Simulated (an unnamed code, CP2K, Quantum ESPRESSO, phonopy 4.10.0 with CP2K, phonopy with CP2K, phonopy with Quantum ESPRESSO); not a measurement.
# Sb (P-3m1): what a setting does to phonons from forces, part 2 of 2

Aim: how the phonons of Sb (P-3m1) from displaced cells move with one setting.

Quantum ESPRESSO 7.5; DFT LDA, scalar-relativistic, plane waves, JTH PAW pseudopotentials (first level; the others are named where they enter).

So far, highest optical zone-centre mode (no LO-TO term) (cm⁻¹): step 5 (force constants by phonopy, Quantum ESPRESSO LDA (own cell)) 209; step 7 (from forces to phonons, k mesh 12×12×1, LDA, phonopy 4.10.0 with CP2K) 211; step 10 (from forces to phonons, k mesh 3×3×1, LDA, phonopy 4.10.0 with CP2K) 209.

## Step 12: Displaced cells, k mesh 4×4×1

Level of this step: DFT LDA, Gaussian and plane waves, DZVP-MOLOPT-SR-GTH basis, GTH pseudopotentials (CP2K).

forces.py

```python
import os
import numpy as np
from ase.io import read, write
from ase.units import Rydberg
from ase.calculators.cp2k import CP2K
from glob import glob

INP = '''&FORCE_EVAL
 &DFT
  &XC
   &XC_FUNCTIONAL PADE
   &END
  &END
  &MGRID
   REL_CUTOFF 60
  &END
  &QS
   EPS_DEFAULT 1E-12
  &END
  &KPOINTS
   SCHEME MONKHORST-PACK 4 4 1
   GAMMA_CENTERED T
  &END
  &SCF
   EPS_SCF 2E-8
   SCF_GUESS ATOMIC
   ADDED_MOS 8
   &DIAGONALIZATION
   &END
   &MIXING
    METHOD BROYDEN_MIXING
    ALPHA 0.2
    NBUFFER 10
   &END
   &SMEAR
    METHOD FERMI_DIRAC
    ELECTRONIC_TEMPERATURE 300
   &END
  &END
 &END
&END'''

def calculator(label):
    return CP2K(command='mpirun -n 4 cp2k.psmp -s', label=label, xc=None, basis_set='DZVP-MOLOPT-SR-GTH', basis_set_file='BASIS_MOLOPT',
                potential_file='GTH_POTENTIALS', pseudo_potential='GTH-PADE', cutoff=800 * Rydberg, max_scf=200,
                stress_tensor=False, print_level='MEDIUM', inp=INP)

forces = []
for name in sorted(glob('POSCAR-*')):
    atoms = read(name, format='vasp')
    atoms.calc = calculator(name.replace('POSCAR', 'disp'))
    forces.append(atoms.get_forces())
    print(name, 'energy', round(atoms.get_potential_energy(), 6), 'eV  largest force', round(float(abs(forces[-1]).max()), 5), 'eV/A', flush=True)
    atoms.calc.close()
np.save('forces.npy', np.array(forces))
```

POSCAR

```
Sb
 1.0000000000000000
     4.0049299382345183    0.0000000000000000    0.0000000000000000
    -2.0024649941172594    3.4683710524541800    0.0000000000000000
     0.0000000000000000    0.0000000000000000   20.0000000000000000
 Sb 
   2
Direct
  0.3333333333333334  0.6666666666666666  0.5406246000000000
  0.6666666666666666  0.3333333333333334  0.4593754000000000
```

displace.py

```python
import phonopy
from phonopy.interface.calculator import read_crystal_structure, write_supercells_with_displacements

cell, info = read_crystal_structure('POSCAR', interface_mode='vasp')
ph = phonopy.Phonopy(cell, supercell_matrix=[1, 1, 1], primitive_matrix='P')
ph.generate_displacements(distance=0.02, is_diagonal=False)
write_supercells_with_displacements('vasp', ph.supercell, ph.supercells_with_displacements)
ph.save('phonopy_disp.yaml')
print(len(ph.supercells_with_displacements), 'displaced supercells of', len(ph.supercell), 'atoms')
```

Launch:

```bash
> python displace.py
> python forces.py
```

Log:

```text
POSCAR-001 energy -304.412757 eV  largest force 0.13491 eV/A
POSCAR-002 energy -304.411884 eV  largest force 0.21013 eV/A
POSCAR-003 energy -304.412309 eV  largest force 0.19182 eV/A
```

The largest force components lie between 0.13 and 0.21 eV/Å.

## Step 13: Force constants by phonopy, k mesh 4×4×1

phonons.py

```python
import numpy as np
import phonopy

ph = phonopy.load('phonopy_disp.yaml', produce_fc=False, is_nac=False)
f = np.load('forces.npy')
ph.forces = f - f.mean(axis=1, keepdims=True)
ph.produce_force_constants()
ph.symmetrize_force_constants()
ph.run_qpoints([[0, 0, 0]])
print('THz', np.round(ph.qpoints.frequencies[0], 3))
ph.set_irreps([0, 0, 0], degeneracy_tolerance=0.05)
ph.show_irreps()
```

Launch:

```bash
> python phonons.py
```

Log:

```text
THz [-0.     0.     0.     5.204  5.204  6.351]

-------------------------------
  Irreducible representations
-------------------------------
q-point: [0. 0. 0.]
Point group: -3m
Point group at q-point: -3m

Original rotation matrices:

     1         2         3         4         5         6
 --------  --------  --------  --------  --------  --------
  1  0  0  -1  0  0   0 -1  0   0  1  0  -1  1  0   1 -1  0
  0  1  0   0 -1  0   1 -1  0  -1  1  0  -1  0  0   1  0  0
  0  0  1   0  0 -1   0  0  1   0  0 -1   0  0  1   0  0 -1

     7         8         9        10        11        12
 --------  --------  --------  --------  --------  --------
[...]
Transformation matrix:

 1.000  0.000  0.000
 0.000  1.000  0.000
 0.000  0.000  1.000

Rotation matrices after transformation matrix:

     E         i        C3        S6        C3        S6
 --------  --------  --------  --------  --------  --------
[...]
C2'       sgd       C2'       sgd       C2'       sgd
 --------  --------  --------  --------  --------  --------
[...]
1  0  0  -1  0  0   0 -1  0   0  1  0  -1  1  0   1 -1  0
  0  0 -1   0  0  1   0  0 -1   0  0  1   0  0 -1   0  0  1

Character table:

  1 (  -0.000): Not found. Try adjusting tolerance value in IRREPS.
    ( 3,   0.0) ( 3, 180.0) ( 0,   0.0) ( 0,   0.0) ( 0,   0.0) ( 0,   0.0)
    ( 1, 180.0) ( 1,   0.0) ( 1, 180.0) ( 1,   0.0) ( 1, 180.0) ( 1,   0.0)

  4 (   5.204): Eg
    ( 2,   0.0) ( 2,   0.0) ( 1, 180.0) ( 1, 180.0) ( 1, 180.0) ( 1, 180.0)
    ( 0,   0.0) ( 0,   0.0) ( 0,   0.0) ( 0,   0.0) ( 0,   0.0) ( 0,   0.0)

  6 (   6.351): A1g
    ( 1,   0.0) ( 1,   0.0) ( 1,   0.0) ( 1,   0.0) ( 1,   0.0) ( 1,   0.0)
    ( 1,   0.0) ( 1,   0.0) ( 1,   0.0) ( 1,   0.0) ( 1,   0.0) ( 1,   0.0)
```

The highest optical mode goes from 209.3 cm⁻¹ in the first run to 211.9 cm⁻¹ in the same cell.

## Step 14: Side by side: Quantum ESPRESSO LDA JTH PAW 40 (own cell) and CP2K LDA DZVP-MOLOPT-SR-GTH 800, k 4x4x1

Modes are paired by rank here, not by symmetry.

Worked out from the results:

```yaml
root_mean_square_difference: 3.99 cm⁻¹
largest_difference: 4.55 cm⁻¹
```

Mode numbers are those of the first run; the acoustic modes at Γ are left out. Frequencies side by side, by row:

| q (reciprocal lattice) | mode | Quantum ESPRESSO LDA JTH PAW 40 (own cell) (cm⁻¹) | CP2K LDA DZVP-MOLOPT-SR-GTH 800, k 4x4x1 (cm⁻¹) |
| --- | --- | --- | --- |
| 0 0 0 | 4 | 169 | 173.6 |
| 0 0 0 | 5 | 169 | 173.6 |
| 0 0 0 | 6 | 209.3 | 211.9 |

The largest difference on the solved modes is 4.5 cm⁻¹, 2.2 % of the first level's highest frequency, between 169 and 174 cm⁻¹ as paired by rank.

## Step 15: Forces on displaced atoms, k mesh 7×7×1

forces.py: that of step 12 with these lines changed.

```diff
@@ -20,3 +20,3 @@
   &KPOINTS
-   SCHEME MONKHORST-PACK 4 4 1
+   SCHEME MONKHORST-PACK 7 7 1
    GAMMA_CENTERED T
```

POSCAR is that of step 12.

displace.py is that of step 12.

Launch:

```bash
> python displace.py
> python forces.py
```

Log:

```text
POSCAR-001 energy -304.572719 eV  largest force 0.12768 eV/A
POSCAR-002 energy -304.572961 eV  largest force 0.15026 eV/A
POSCAR-003 energy -304.571027 eV  largest force 0.24997 eV/A
```

The largest force components lie between 0.13 and 0.25 eV/Å.

## Step 16: Force constants by phonopy, k mesh 7×7×1

phonons.py is that of step 13.

Launch:

```bash
> python phonons.py
```

Log:

```text
THz [-0.    -0.     0.     5.062  5.062  6.338]

-------------------------------
  Irreducible representations
-------------------------------
q-point: [0. 0. 0.]
Point group: -3m
Point group at q-point: -3m

Original rotation matrices:

     1         2         3         4         5         6
 --------  --------  --------  --------  --------  --------
  1  0  0  -1  0  0   0 -1  0   0  1  0  -1  1  0   1 -1  0
  0  1  0   0 -1  0   1 -1  0  -1  1  0  -1  0  0   1  0  0
  0  0  1   0  0 -1   0  0  1   0  0 -1   0  0  1   0  0 -1

     7         8         9        10        11        12
 --------  --------  --------  --------  --------  --------
[...]
Transformation matrix:

 1.000  0.000  0.000
 0.000  1.000  0.000
 0.000  0.000  1.000

Rotation matrices after transformation matrix:

     E         i        C3        S6        C3        S6
 --------  --------  --------  --------  --------  --------
[...]
C2'       sgd       C2'       sgd       C2'       sgd
 --------  --------  --------  --------  --------  --------
[...]
1  0  0  -1  0  0   0 -1  0   0  1  0  -1  1  0   1 -1  0
  0  0 -1   0  0  1   0  0 -1   0  0  1   0  0 -1   0  0  1

Character table:

  1 (  -0.000): Not found. Try adjusting tolerance value in IRREPS.
    ( 3,   0.0) ( 3, 180.0) ( 0,   0.0) ( 0,   0.0) ( 0,   0.0) ( 0,   0.0)
    ( 1, 180.0) ( 1,   0.0) ( 1, 180.0) ( 1,   0.0) ( 1, 180.0) ( 1,   0.0)

  4 (   5.062): Eg
    ( 2,   0.0) ( 2,   0.0) ( 1, 180.0) ( 1, 180.0) ( 1, 180.0) ( 1, 180.0)
    ( 0,   0.0) ( 0,   0.0) ( 0,   0.0) ( 0,   0.0) ( 0,   0.0) ( 0,   0.0)

  6 (   6.338): A1g
    ( 1,   0.0) ( 1,   0.0) ( 1,   0.0) ( 1,   0.0) ( 1,   0.0) ( 1,   0.0)
    ( 1,   0.0) ( 1,   0.0) ( 1,   0.0) ( 1,   0.0) ( 1,   0.0) ( 1,   0.0)
```

The highest optical mode goes from 209.3 cm⁻¹ in the first run to 211.4 cm⁻¹ in the same cell.

## Step 17: The two compared: Quantum ESPRESSO LDA JTH PAW 40 (own cell) and CP2K LDA DZVP-MOLOPT-SR-GTH 800, k 7x7x1

Modes are paired by rank here, not by symmetry.

Numbers from this step:

```yaml
root_mean_square_difference: 1.2 cm⁻¹
largest_difference: 2.06 cm⁻¹
```

Mode numbers are those of the first run; the acoustic modes at Γ are left out. Frequencies side by side, by row:

| q (reciprocal lattice) | mode | Quantum ESPRESSO LDA JTH PAW 40 (own cell) (cm⁻¹) | CP2K LDA DZVP-MOLOPT-SR-GTH 800, k 7x7x1 (cm⁻¹) |
| --- | --- | --- | --- |
| 0 0 0 | 4 | 169 | 168.9 |
| 0 0 0 | 5 | 169 | 168.9 |
| 0 0 0 | 6 | 209.3 | 211.4 |

The largest difference on the solved modes is 2.1 cm⁻¹, 0.98 % of the first level's highest frequency.

## Step 18: Displaced cells, k mesh 9×9×1

forces.py: that of step 15 with these lines changed.

```diff
@@ -20,3 +20,3 @@
   &KPOINTS
-   SCHEME MONKHORST-PACK 7 7 1
+   SCHEME MONKHORST-PACK 9 9 1
    GAMMA_CENTERED T
```

POSCAR is that of step 15.

displace.py is that of step 15.

Launch:

```bash
> python displace.py
> python forces.py
```

Log:

```text
POSCAR-001 energy -304.581846 eV  largest force 0.12678 eV/A
POSCAR-002 energy -304.582307 eV  largest force 0.13874 eV/A
POSCAR-003 energy -304.579922 eV  largest force 0.26102 eV/A
```

The largest force components lie between 0.13 and 0.26 eV/Å.

## Step 19: Force constants by phonopy, k mesh 9×9×1

phonons.py is that of step 16.

Launch:

```bash
> python phonons.py
```

Log:

```text
THz [-0.    -0.     0.     5.045  5.045  6.334]

-------------------------------
  Irreducible representations
-------------------------------
q-point: [0. 0. 0.]
Point group: -3m
Point group at q-point: -3m

Original rotation matrices:

     1         2         3         4         5         6
 --------  --------  --------  --------  --------  --------
  1  0  0  -1  0  0   0 -1  0   0  1  0  -1  1  0   1 -1  0
  0  1  0   0 -1  0   1 -1  0  -1  1  0  -1  0  0   1  0  0
  0  0  1   0  0 -1   0  0  1   0  0 -1   0  0  1   0  0 -1

     7         8         9        10        11        12
 --------  --------  --------  --------  --------  --------
[...]
Transformation matrix:

 1.000  0.000  0.000
 0.000  1.000  0.000
 0.000  0.000  1.000

Rotation matrices after transformation matrix:

     E         i        C3        S6        C3        S6
 --------  --------  --------  --------  --------  --------
[...]
C2'       sgd       C2'       sgd       C2'       sgd
 --------  --------  --------  --------  --------  --------
[...]
1  0  0  -1  0  0   0 -1  0   0  1  0  -1  1  0   1 -1  0
  0  0 -1   0  0  1   0  0 -1   0  0  1   0  0 -1   0  0  1

Character table:

  1 (   0.000): Not found. Try adjusting tolerance value in IRREPS.
    ( 3,   0.0) ( 3, 180.0) ( 0,   0.0) ( 0,   0.0) ( 0,   0.0) ( 0,   0.0)
    ( 1, 180.0) ( 1,   0.0) ( 1, 180.0) ( 1,   0.0) ( 1, 180.0) ( 1,   0.0)

  4 (   5.045): Eg
    ( 2,   0.0) ( 2,   0.0) ( 1, 180.0) ( 1, 180.0) ( 1, 180.0) ( 1, 180.0)
    ( 0,   0.0) ( 0,   0.0) ( 0,   0.0) ( 0,   0.0) ( 0,   0.0) ( 0,   0.0)

  6 (   6.334): A1g
    ( 1,   0.0) ( 1,   0.0) ( 1,   0.0) ( 1,   0.0) ( 1,   0.0) ( 1,   0.0)
    ( 1,   0.0) ( 1,   0.0) ( 1,   0.0) ( 1,   0.0) ( 1,   0.0) ( 1,   0.0)
```

The highest optical mode goes from 209.3 cm⁻¹ in the first run to 211.3 cm⁻¹ in the same cell.

## Step 20: Side by side: Quantum ESPRESSO LDA JTH PAW 40 (own cell) and CP2K LDA DZVP-MOLOPT-SR-GTH 800, k 9x9x1

Modes are paired by rank here, not by symmetry.

Numbers from this step:

- root-mean-square difference: 1.28 cm⁻¹
- largest difference: 1.93 cm⁻¹

Mode numbers are those of the first run; the acoustic modes at Γ are left out. Frequencies side by side, by row:

| q (reciprocal lattice) | mode | Quantum ESPRESSO LDA JTH PAW 40 (own cell) (cm⁻¹) | CP2K LDA DZVP-MOLOPT-SR-GTH 800, k 9x9x1 (cm⁻¹) |
| --- | --- | --- | --- |
| 0 0 0 | 4 | 169 | 168.3 |
| 0 0 0 | 5 | 169 | 168.3 |
| 0 0 0 | 6 | 209.3 | 211.3 |

The largest difference on the solved modes is 1.93 cm⁻¹, 0.92 % of the first level's highest frequency.

## Step 21: The ladder

Results are set side by side.

Optical modes at the zone centre, no LO-TO term. Levels:

| level | volume (Å³/atom) | highest (cm⁻¹) | median (cm⁻¹) | lowest optical (cm⁻¹) | imaginary modes |
| --- | --- | --- | --- | --- | --- |
| Quantum ESPRESSO LDA JTH PAW 40 (own cell) | 138.9 | 209.3 | 169 | 169 | 0 |
| CP2K LDA DZVP-MOLOPT-SR-GTH 800, k 12x12x1 | 138.9 | 211.2 | 168.1 | 168.1 | 0 |
| CP2K LDA DZVP-MOLOPT-SR-GTH 800, k 3x3x1 | 138.9 | 209.5 | 179.9 | 179.9 | 0 |
| CP2K LDA DZVP-MOLOPT-SR-GTH 800, k 4x4x1 | 138.9 | 211.9 | 173.6 | 173.6 | 0 |
| CP2K LDA DZVP-MOLOPT-SR-GTH 800, k 7x7x1 | 138.9 | 211.4 | 168.9 | 168.9 | 0 |
| CP2K LDA DZVP-MOLOPT-SR-GTH 800, k 9x9x1 | 138.9 | 211.3 | 168.3 | 168.3 | 0 |

The highest mode spans 209.3 to 211.9 cm⁻¹ over the rows.

## Step 22: Results

```
space group after relaxation                                                : P-3m1
highest and lowest optical mode, Quantum ESPRESSO LDA JTH PAW 40 (own cell) : 209 and 169 cm⁻¹
highest and lowest optical mode, CP2K LDA DZVP-MOLOPT-SR-GTH 800, k 12x12x1 : 211 and 168 cm⁻¹
highest and lowest optical mode, CP2K LDA DZVP-MOLOPT-SR-GTH 800, k 3x3x1   : 210 and 180 cm⁻¹
highest and lowest optical mode, CP2K LDA DZVP-MOLOPT-SR-GTH 800, k 4x4x1   : 212 and 174 cm⁻¹
highest and lowest optical mode, CP2K LDA DZVP-MOLOPT-SR-GTH 800, k 7x7x1   : 211 and 169 cm⁻¹
highest and lowest optical mode, CP2K LDA DZVP-MOLOPT-SR-GTH 800, k 9x9x1   : 211 and 168 cm⁻¹
highest optical zone-centre mode (no LO-TO term) (first level)              : 209.3 cm⁻¹
```

In words: Beside k 12x12x1, k 7x7x1 and k 9x9x1 hold all modes within the tolerance of 2 cm⁻¹, while k 3x3x1 moves one by 11.8 cm⁻¹. Against the plane-wave reference k 12x12x1 misses by 0.64 % of its highest frequency (root mean square), an offset that the series doesn't resolve (program, basis, potentials). With Quantum ESPRESSO LDA the optical modes of Sb at the zone centre run from 169 to 209 cm⁻¹, so it is stable at Γ. No row of the table has an imaginary mode at the zone centre; other wavevectors were not solved. All members share one cell. These are harmonic frequencies at zero temperature: anharmonic shifts and linewidths and thermal expansion are left out. Spin-orbit coupling is left out, which can matter for the heavy elements here. The sheet is repeated along c with vacuum between and no cut of the Coulomb interaction. The unnamed code's run uses PAW files made for PBE under another functional. The sheet was typed on a prototype.

[Host names and launcher messages were left out of these logs when they were recorded.]

[Logs are printed without paths, hosts, clocks, repeated set-up lines and the standing remarks that a program may print on its own settings, such as how far it seeks lower states.]

[Hosts, paths, dates, database ids (printed as entryN), source tags and the programs' standing remarks are cut or masked in the printed files.]
